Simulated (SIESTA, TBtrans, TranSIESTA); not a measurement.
**Transport through 2 layers of Al in Li(100), on the host's in-plane sites**

Which level of theory is enough for the transmission of 2 layers of Al in Li(100), on the host's in-plane sites? The current runs along the third cell vector; the first and last atoms are layers of the leads.

Main program and level: SIESTA 5.4.2, TranSIESTA 5.4.2 and TBtrans 5.4.2; PBE, numerical atomic orbitals (DZP), PseudoDojo norm-conserving files converted to PSML; other levels are named step by step, in the first sound run; inputs show where later runs differ.

## (1) The structure

The cell holds 14 atoms: 12 Li and 2 Al. Cell: a = 3.440 Å, b = 3.440 Å, c = 23.426 Å, α = 90.0°, β = 90.0°, γ = 90.0°. Regions: left electrode layer, 4 atoms (4 Li); scattering region, 6 atoms (4 Li and 2 Al); right electrode layer, 4 atoms (4 Li). The structure's axis is c.

Coordinates:

```cif
data_structure
_symmetry_space_group_name_H-M 'P 1'
_symmetry_Int_Tables_number 1
_cell_length_a 3.4400
_cell_length_b 3.4400
_cell_length_c 23.4261
_cell_angle_alpha 90.000
_cell_angle_beta 90.000
_cell_angle_gamma 90.000
_cell_volume 277.22
loop_
_atom_site_label
_atom_site_type_symbol
_atom_site_fract_x
_atom_site_fract_y
_atom_site_fract_z
_atom_site_occupancy
Li1 Li 0.00000 0.00000 0.03671 1
Li2 Li 0.50000 0.50000 0.11013 1
Li3 Li 0.00000 0.00000 0.18356 1
Li4 Li 0.50000 0.50000 0.25698 1
Li5 Li 0.00000 0.00000 0.33040 1
Li6 Li 0.50000 0.50000 0.40382 1
Al7 Al 0.00000 0.00000 0.47027 1
Al8 Al 0.50000 0.50000 0.52973 1
Li9 Li 0.00000 0.00000 0.59618 1
Li10 Li 0.50000 0.50000 0.66960 1
Li11 Li 0.00000 0.00000 0.74302 1
Li12 Li 0.50000 0.50000 0.81644 1
Li13 Li 0.00000 0.00000 0.88987 1
Li14 Li 0.50000 0.50000 0.96329 1
```

## (2) One principal layer of the lead

The half-infinite leads enter through self-energies, which come from the Hamiltonian of one bulk principal layer. This run also gives the lead's Fermi level, to which the junction is matched.

ELEC.fdf reads:

```
SystemLabel ELEC
NumberOfAtoms 4
NumberOfSpecies 2
%block ChemicalSpeciesLabel
  1 3 Li
  2 13 Al
%endblock ChemicalSpeciesLabel
LatticeConstant 1.0 Ang
%block LatticeVectors
  3.440000 0.000000 0.000000
  0.000000 3.440000 0.000000
  0.000000 0.000000 6.880000
%endblock LatticeVectors
AtomicCoordinatesFormat Ang
%block AtomicCoordinatesAndAtomicSpecies
  0.000000 0.000000 0.860000 1
  1.720000 1.720000 2.580000 1
  0.000000 0.000000 4.300000 1
  1.720000 1.720000 6.020000 1
%endblock AtomicCoordinatesAndAtomicSpecies
XC.Functional GGA
XC.Authors PBE
PAO.BasisSize DZP
PAO.EnergyShift 0.01 Ry
PAO.SplitNorm 0.15
Mesh.Cutoff 300 Ry
ElectronicTemperature 300 K
Spin non-polarized
MaxSCFIterations 200
SCF.MustConverge true
SCF.DM.Tolerance 0.0001
SCF.H.Tolerance 0.001 eV
SCF.Mixer.Method Pulay
SCF.Mixer.Weight 0.05
SCF.Mixer.History 10
WriteMullikenPop 1
PAO.Polarization.NonPerturbative true
%block kgrid.MonkhorstPack
  8 0 0 0.0
  0 8 0 0.0
  0 0 14 0.0
%endblock kgrid.MonkhorstPack
Diag.ParallelOverK true
TS.HS.Save true
TS.DE.Save true
```

Launch:

```sh
OMP_NUM_THREADS=1 mpirun -n 4 siesta ELEC.fdf > dzp.lead.out
```

The program printed:

```text
[set-up: chosen lines alone; mixer, timer, moment and ruler lines and repeats of a warning are left out throughout]
                           *  WELCOME TO SIESTA  *
reinit: Reading from file ELEC.fdf
reinit: System Label: ELEC
Semicore shell(s) with  2 electrons included in the valence for Li
%block PAO.Basis                 # Define Basis set
# WARNING: This information might be incomplete!
Li                    3                    # Species label, number of l-shells
 n=1   0   1                         # n, l, Nzeta
   2.447
   1.000
 n=2   0   2                         # n, l, Nzeta
   8.986      6.783
   1.000      1.000
 n=2   1   1                         # n, l, Nzeta
   8.986
   1.000
Al                    3                    # Species label, number of l-shells
 n=3   0   2                         # n, l, Nzeta
   6.130      4.449
   1.000      1.000
 n=3   1   2                         # n, l, Nzeta
   7.969      5.883
   1.000      1.000
 n=3   2   1                         # n, l, Nzeta
   7.969
   1.000
%endblock PAO.Basis
siesta: System type = bulk
initatomlists: Number of atoms, orbitals, and projectors:      4    24    32
redata: Spin configuration                          = none
redata: Mesh Cutoff                                 =   300.0000 Ry
redata: Max. number of SCF Iter                     =      200
Total number of electrons:    12.000000
siesta: k-grid: Number of k-points = 488
Attempting to read DM from file... Failed...
InitMesh: MESH = 36 x 36 x 72 = 93312
InitMesh: Mesh cutoff (required, used) =   300.000   302.684 Ry
[...]
iscf     Eharris(eV)        E_KS(eV)     FreeEng(eV)     dDmax    Ef(eV) dHmax(eV)
   scf:    1     -775.503993     -783.424297     -783.428122  0.734525 -6.026733  0.392562
   scf:    2     -783.424451     -783.424374     -783.428200  0.000375 -6.027466  0.371778
   scf:    3     -783.425646     -783.425030     -783.428877  0.006798 -6.040591  0.000375
   scf:    4     -783.425029     -783.425029     -783.428877  0.000157 -6.040906  0.001675
mix: Pulay -- inversion failed, > SVD [rank/size] 2 / 3
   scf:    5     -783.425030     -783.425030     -783.428878  0.000032 -6.040881  0.000001
SCF Convergence by DM+H criterion
max |DM_out - DM_in|         :     0.0000320080
max |H_out - H_in|      (eV) :     0.0000012615
SCF cycle converged after 5 iterations
[...]
siesta: E_KS(eV) =             -783.4250
[...]
Max    0.000000    constrained
[...]
siesta: Final energy (eV):
siesta:  Band Struct. =    -450.818197
siesta:       Kinetic =     568.388989
siesta:       Hartree =     195.345344
siesta:         Edftu =       0.000000
siesta:       Eso     =       0.000000
siesta:    Ext. field =       0.000000
siesta:         Exch. =    -171.618292
siesta:         Corr. =     -10.050565
siesta:     Bulk bias =       0.000000
siesta:   Exch.-corr. =    -181.668857
siesta:  Ion-electron =   -1176.336704
siesta:       Ion-ion =    -189.153801
siesta:       Ekinion =       0.000000
siesta: D3 dispersion =       0.000000
siesta:         Total =    -783.425030
siesta:         Fermi =      -6.040881
[...]
WARNING: BASIS_ENTHALPY and BASIS_HARRIS_ENTHALPY files are deprecated. They will be removed in future releases.
[...]
Mulliken Atomic Populations:
Atom #   charge [q] valence [e]  Species
     1     0.000000    3.000000  Li
     2     0.000000    3.000000  Li
     3    -0.000000    3.000000  Li
     4    -0.000000    3.000000  Li
--------------------
 Total    -0.000000
[...]
Job completed
Job completed
```

Elapsed: 3.3 s, on 4 MPI ranks of Arm Neoverse V2, shared host; peak memory 0.7 GiB.

Numbers from this step:

* free energy: -783.4289 eV
* Fermi energy: -6.041 eV
* orbitals: 24
* largest coupling past the next principal layer: 0.002195 eV

SIESTA lists orbital radii in bohr. The longest on the lead's atoms, 8.99 bohr, is 4.76 Å, so two such orbitals overlap up to 9.51 Å; the nearest atoms of layers two apart are 8.94 Å apart. The projectors of the pseudopotentials let the Hamiltonian reach a little farther than the overlap.

The open system couples each principal layer to its neighbours alone. The stored Hamiltonian's elements past the next layer are 0.0022 eV at most, small enough to leave out.

## (3) Self-consistent junction, 0 V, case PBE, DZP

This step: PBE, numerical atomic orbitals (DZP), PseudoDojo norm-conserving files converted to PSML; open system by non-equilibrium Green functions (TranSIESTA 5.4.2).

The scattering region is made self-consistent with the leads attached; the density comes from a contour in the complex plane, and the charge is free to flow in or out.

DEV.fdf reads:

```
SystemLabel DEV
NumberOfAtoms 14
NumberOfSpecies 2
%block ChemicalSpeciesLabel
  1 3 Li
  2 13 Al
%endblock ChemicalSpeciesLabel
LatticeConstant 1.0 Ang
%block LatticeVectors
  3.440000 0.000000 0.000000
  0.000000 3.440000 0.000000
  0.000000 0.000000 23.426103
%endblock LatticeVectors
AtomicCoordinatesFormat Ang
%block AtomicCoordinatesAndAtomicSpecies
  0.000000 0.000000 0.860000 1
  1.720000 1.720000 2.580000 1
  0.000000 0.000000 4.300000 1
  1.720000 1.720000 6.020000 1
  0.000000 0.000000 7.740000 1
  1.720000 1.720000 9.460000 1
  0.000000 0.000000 11.016526 2
  1.720000 1.720000 12.409577 2
  0.000000 0.000000 13.966103 1
  1.720000 1.720000 15.686103 1
  0.000000 0.000000 17.406103 1
  1.720000 1.720000 19.126103 1
  0.000000 0.000000 20.846103 1
  1.720000 1.720000 22.566103 1
%endblock AtomicCoordinatesAndAtomicSpecies
XC.Functional GGA
XC.Authors PBE
PAO.BasisSize DZP
PAO.EnergyShift 0.01 Ry
PAO.SplitNorm 0.15
Mesh.Cutoff 300 Ry
ElectronicTemperature 300 K
Spin non-polarized
MaxSCFIterations 200
SCF.MustConverge true
SCF.DM.Tolerance 0.002
SCF.H.Tolerance 0.03 eV
TS.SCF.DM.Tolerance 0.0001
TS.SCF.H.Tolerance 2.205e-04 Ry
SCF.Mixer.Method Pulay
SCF.Mixer.Weight 0.05
SCF.Mixer.History 10
WriteMullikenPop 1
PAO.Polarization.NonPerturbative true
%block kgrid.MonkhorstPack
  8 0 0 0.0
  0 8 0 0.0
  0 0 2 0.0
%endblock kgrid.MonkhorstPack
%block TS.Elecs
  Left
  Right
%endblock TS.Elecs
%block TS.Elec.Left
  HS ELEC.TSHS
  DM-init bulk
  chemical-potential Left
  semi-inf-direction -A3
  electrode-position 1
  bulk true
  Eta 0.0001 eV
  Out-of-core true
  tbt.Out-of-core false
%endblock TS.Elec.Left
%block TS.Elec.Right
  HS ELEC.TSHS
  DM-init bulk
  chemical-potential Right
  semi-inf-direction +A3
  electrode-position end -1
  bulk true
  Eta 0.0001 eV
  Out-of-core true
  tbt.Out-of-core false
%endblock TS.Elec.Right
%block TS.ChemPots
  Left
  Right
%endblock TS.ChemPots
%block TS.ChemPot.Left
  mu V/2
  contour.eq
    begin
      C-Left
      T-Left
    end
%endblock TS.ChemPot.Left
%block TS.Contour.C-Left
  part circle
  from -70.0 eV + V/2 to -10 kT + V/2
  points 40
  method g-legendre
%endblock TS.Contour.C-Left
%block TS.Contour.T-Left
  part tail
  from prev to inf
  points 10
  method g-fermi
%endblock TS.Contour.T-Left
%block TS.ChemPot.Right
  mu -V/2
  contour.eq
    begin
      C-Right
      T-Right
    end
%endblock TS.ChemPot.Right
%block TS.Contour.C-Right
  part circle
  from -70.0 eV - V/2 to -10 kT - V/2
  points 40
  method g-legendre
%endblock TS.Contour.C-Right
%block TS.Contour.T-Right
  part tail
  from prev to inf
  points 10
  method g-fermi
%endblock TS.Contour.T-Right
TS.Elecs.Neglect.Principal true
TS.Contours.Eq.Pole 2.5 eV
%block TS.Contours.nEq
  neq
%endblock TS.Contours.nEq
%block TS.Contour.nEq.neq
  part line
  from -|V|/2 - 5 kT to |V|/2 + 5 kT
  delta 0.02 eV
  method mid-rule
%endblock TS.Contour.nEq.neq
Diag.ParallelOverK true
SaveElectrostaticPotential true
DM.UseSaveDM true
SolutionMethod transiesta
TS.Voltage 0 eV
TS.SCF.dQ.Converge false
TS.Contours.nEq.Eta 0.005 eV
```

Launch:

```sh
OMP_NUM_THREADS=1 mpirun -n 4 siesta DEV.fdf > dzp.scf0.out
```

The program printed:

```text
[set-up: chosen lines alone; mixer, timer, moment and ruler lines and repeats of a warning are left out throughout]
                           *  WELCOME TO SIESTA  *
reinit: Reading from file DEV.fdf
reinit: System Label: DEV
Semicore shell(s) with  2 electrons included in the valence for Li
# WARNING: This information might be incomplete!
siesta: System type = bulk
initatomlists: Number of atoms, orbitals, and projectors:     14    98   132
redata: Spin configuration                          = none
redata: Mesh Cutoff                                 =   300.0000 Ry
redata: Max. number of SCF Iter                     =      200
Total number of electrons:    42.000000
siesta: k-grid: Number of k-points = 77
Electrode: Left has very few k-points in the semi-infinite direction, at least 20 is recommended.
ts: Voltage                                         =    0.0000 Volts
ts: Electronic temperature                          =  300.000000 K
ts: Solution method                                 =    BTD
ts:           >> Electrodes <<
ts: >> Left
ts:   Semi-infinite direction for electrode         = negative wrt. E3
ts:   Chemical shift                                =    0.000000 eV
ts:   Electronic temperature                        =  300.000000 K
ts:   Bulk H, S in electrode region                 =    T
ts: >> Right
ts:   Semi-infinite direction for electrode         = positive wrt. E3
ts:   Chemical shift                                =    0.000000 eV
ts:   Electronic temperature                        =  300.000000 K
ts:   Bulk H, S in electrode region                 =    T
ts:            >> Residual contour <<
ts:    Number of poles                              =   16
ts:          >> Equilibrium contour <<
 Left principal cell is extending out with 64 elements:
    Atom 4 connects with atom 1
    Orbital 23 connects with orbital 5
    Hamiltonian value: |H(23,2357)|@R=2 =  0.223E-02 eV
    Overlap          :  S(23,2357)|@R=2 = -0.655E-05
 Right principal cell is extending out with 64 elements:
    Atom 1 connects with atom 4
    Orbital 5 connects with orbital 23
    Hamiltonian value: |H(5,3551)|@R=-2 =  0.223E-02 eV
    Overlap          :  S(5,3551)|@R=-2 = -0.655E-05
Attempting to read DM, EDM from TSDE file... Failed...
Attempting to read DM from file... Failed...
transiesta: Initialization run using siesta
InitMesh: MESH = 36 x 36 x 250 = 324000
InitMesh: Mesh cutoff (required, used) =   300.000   302.684 Ry
[...]
iscf     Eharris(eV)        E_KS(eV)     FreeEng(eV)     dDmax    Ef(eV) dHmax(eV)
   scf:    1    -2433.756904    -2471.370725    -2471.383115  1.329719 -5.922098 24.259525
   scf:    2    -2447.357263    -2469.216394    -2469.223658  0.087929 -6.380184 29.827326
   scf:    3    -2474.984572    -2475.768278    -2475.780263  0.053662 -6.016731  3.281489
   scf:    4    -2474.836859    -2475.907183    -2475.917437  0.054409 -5.993494  5.909629
   scf:    5    -2468.802223    -2474.300618    -2474.311271  0.071894 -5.986553 15.593342
   scf:    6    -2474.134468    -2474.217943    -2474.228665  0.000645 -5.984809 15.914321
   scf:    7    -2467.988117    -2474.616498    -2474.625447  0.059837 -6.107716 15.772061
   scf:    8    -2472.130923    -2473.930250    -2473.943917  0.028891 -6.025224 13.308288
   scf:    9    -2476.599076    -2475.977494    -2475.987750  0.033488 -5.984979  3.485346
   scf:   10    -2475.902483    -2476.171940    -2476.182636  0.012560 -6.087429  4.846815
   scf:   11    -2475.811731    -2476.007002    -2476.017058  0.002416 -6.113041  7.030148
   scf:   12    -2475.733595    -2475.886949    -2475.896617  0.005087 -6.141553  7.872061
   scf:   13    -2467.594840    -2474.018705    -2474.030437  0.046238 -5.913227 18.390641
   scf:   14    -2475.347570    -2474.714636    -2474.728452  0.008080 -5.930281 15.383746
   scf:   15    -2476.642704    -2476.297057    -2476.311006  0.033307 -6.026756  1.862541
   scf:   16    -2476.303369    -2476.320311    -2476.333052  0.003210 -6.047035  0.600831
   scf:   17    -2476.321886    -2476.321144    -2476.333971  0.000282 -6.046335  0.484673
   scf:   18    -2476.321790    -2476.321478    -2476.334344  0.000115 -6.045760  0.425379
   scf:   19    -2476.239013    -2476.297727    -2476.311882  0.003875 -6.028825  1.879397
   scf:   20    -2476.130970    -2476.279917    -2476.291782  0.005905 -6.060195  2.553098
   scf:   21    -2476.336286    -2476.320059    -2476.333105  0.002811 -6.051731  0.659256
   scf:   22    -2476.314649    -2476.321159    -2476.334852  0.001893 -6.044761  0.410746
   scf:   23    -2476.323226    -2476.322499    -2476.335981  0.000707 -6.046102  0.112762
   scf:   24    -2476.322757    -2476.322644    -2476.336051  0.000285 -6.045735  0.078064
[... further lines left out ...]
ts-q:    17.488    11.307     0.677    11.307     0.677  0.149E+00
ts-scf:   12    -2599.065068    -2598.520414    -2598.520414  0.012632 -6.045785  1.420554
ts-q:    17.402    11.307     0.650    11.307     0.650  0.869E-02
ts-scf:   13    -2595.469679    -2597.018638    -2597.018638  0.034310 -6.045785  0.093372
ts-q:    17.365    11.307     0.636    11.307     0.636 -0.565E-01
ts-scf:   14    -2595.631601    -2596.341488    -2596.341488  0.020745 -6.045785  0.546477
ts-q:    17.373    11.307     0.638    11.307     0.639 -0.432E-01
ts-scf:   15    -2596.644439    -2596.491113    -2596.491113  0.004224 -6.045785  0.406730
ts-q:    17.375    11.307     0.641    11.307     0.641 -0.368E-01
ts-scf:   16    -2596.593850    -2596.541569    -2596.541569  0.002864 -6.045785  0.372376
ts-q:    17.389    11.307     0.644    11.307     0.644 -0.150E-01
ts-scf:   17    -2596.983763    -2596.761258    -2596.761258  0.006052 -6.045785  0.128684
ts-q:    17.393    11.307     0.646    11.307     0.646 -0.929E-02
ts-scf:   18    -2596.888459    -2596.824490    -2596.824490  0.001699 -6.045785  0.069877
ts-q:    17.394    11.307     0.646    11.307     0.646 -0.754E-02
ts-scf:   19    -2596.862323    -2596.843295    -2596.843295  0.000480 -6.045785  0.051460
ts-q:    17.394    11.307     0.646    11.307     0.646 -0.780E-02
ts-scf:   20    -2596.838858    -2596.841094    -2596.841094  0.000103 -6.045785  0.056084
ts-q:    17.395    11.307     0.646    11.307     0.646 -0.574E-02
ts-scf:   21    -2596.881606    -2596.861230    -2596.861230  0.000596 -6.045785  0.034517
ts-q:    17.397    11.307     0.647    11.307     0.647 -0.213E-02
ts-scf:   22    -2596.934506    -2596.897700    -2596.897700  0.001034 -6.045785  0.003634
ts-q:    17.397    11.307     0.647    11.307     0.647 -0.247E-02
ts-scf:   23    -2596.890661    -2596.894198    -2596.894198  0.000099 -6.045785  0.000109
SCF Convergence by DM+H criterion
max |DM_out - DM_in|         :     0.0000987792
max |H_out - H_in|      (eV) :     0.0001086772
     Q(TS) - Q(dev)          :    -0.0024730476
SCF cycle converged after 23 iterations
[...]
siesta: E_KS(eV) =            -2475.9347
[...]
Max    0.381798    constrained
[...]
Max    0.381798    constrained
[...]
transiesta: Charge distribution, target =     42.00000
Total charge                  [Q]  :     41.99753
Device                        [D]  :     17.39713
Left                          [E1] :    11.30673
Left                 / device [C1] :     0.64683
Right                         [E2] :    11.30673
Right                / device [C2] :     0.64683
Other                         [O]  :      0.69327
Excess charge                [dQ]  : -2.47305E-03
[...]
siesta: Final energy (eV):
siesta:  Band Struct. =   -1410.779104
siesta:       Kinetic =    1745.906386
siesta:       Hartree =     591.003032
siesta:         Edftu =       0.000000
siesta:       Eso     =       0.000000
siesta:    Ext. field =       0.000000
siesta:         Exch. =    -563.936145
siesta:         Corr. =     -38.259276
siesta:     Bulk bias =       0.000000
siesta:   Exch.-corr. =    -602.195421
siesta:  Ion-electron =   -3581.309343
siesta:       Ion-ion =    -629.339372
siesta:       Ekinion =       0.000000
siesta: D3 dispersion =       0.000000
siesta:         Total =   -2475.934719
ts:         E-dN  =       0.000000
ts:     Band Stru =    -511.589115
ts:       Kinetic =     610.450755
ts:      Ion-elec =   -2566.813192
ts:         Total =   -2596.894198
siesta:         Fermi =      -6.045785
siesta: Atomic forces (eV/Ang):
siesta:      1    0.000000   -0.000000    0.003058
siesta:      2    0.000000   -0.000000    0.006939
siesta:      3   -0.000000    0.000000   -0.036563
siesta:      4    0.000000   -0.000000   -0.119938
siesta:      5   -0.000000   -0.000000    0.244290
siesta:      6    0.000000   -0.000000    0.075242
siesta:      7    0.000000    0.000000   -0.381798
siesta:      8    0.000000    0.000000    0.381789
siesta:      9    0.000000   -0.000000   -0.075244
siesta:     10   -0.000000   -0.000000   -0.244290
siesta:     11    0.000000   -0.000000    0.119943
siesta:     12   -0.000000    0.000000    0.036560
siesta:     13    0.000000   -0.000000   -0.006936
siesta:     14    0.000000   -0.000000   -0.003052
siesta: ----------------------------------------
siesta:    Tot   -0.000000    0.000000    0.000000
[...]
WARNING: BASIS_ENTHALPY and BASIS_HARRIS_ENTHALPY files are deprecated. They will be removed in future releases.
[...]
Mulliken Atomic Populations:
Atom #   charge [q] valence [e]  Species
     1    -0.000011    3.000011  Li
     2    -0.000707    3.000707  Li
     3     0.008105    2.991895  Li
     4     0.015829    2.984171  Li
     5     0.007114    2.992886  Li
     6    -0.152887    3.152887  Li
     7     0.123793    2.876207  Al
     8     0.123791    2.876209  Al
     9    -0.152886    3.152886  Li
    10     0.007114    2.992886  Li
    11     0.015830    2.984170  Li
    12     0.008105    2.991895  Li
    13    -0.000708    3.000708  Li
    14    -0.000011    3.000011  Li
--------------------
 Total     0.002473
[...]
Job completed
Job completed
```

Elapsed: 56 s, on 4 MPI ranks; peak memory 0.89 GiB.

Numbers from this step:

```
orbitals                         : 98
excess charge of the open region : -0.00247 e
```

The open region is not held to a fixed charge; it ends 0.0025 electron under neutrality, which is small.

(Part 1 of 3 ends here.)

[Logs are printed without paths, hosts, clocks, repeated set-up lines and the standing remarks that a program may print on its own settings, such as how far it seeks lower states.]

[Hosts, paths, dates, database ids (printed as entryN), source tags and the programs' standing remarks are cut or masked in the printed files.]

[The hand estimate by Mott's formula is printed only where it lies within 25 % of the full integral.]
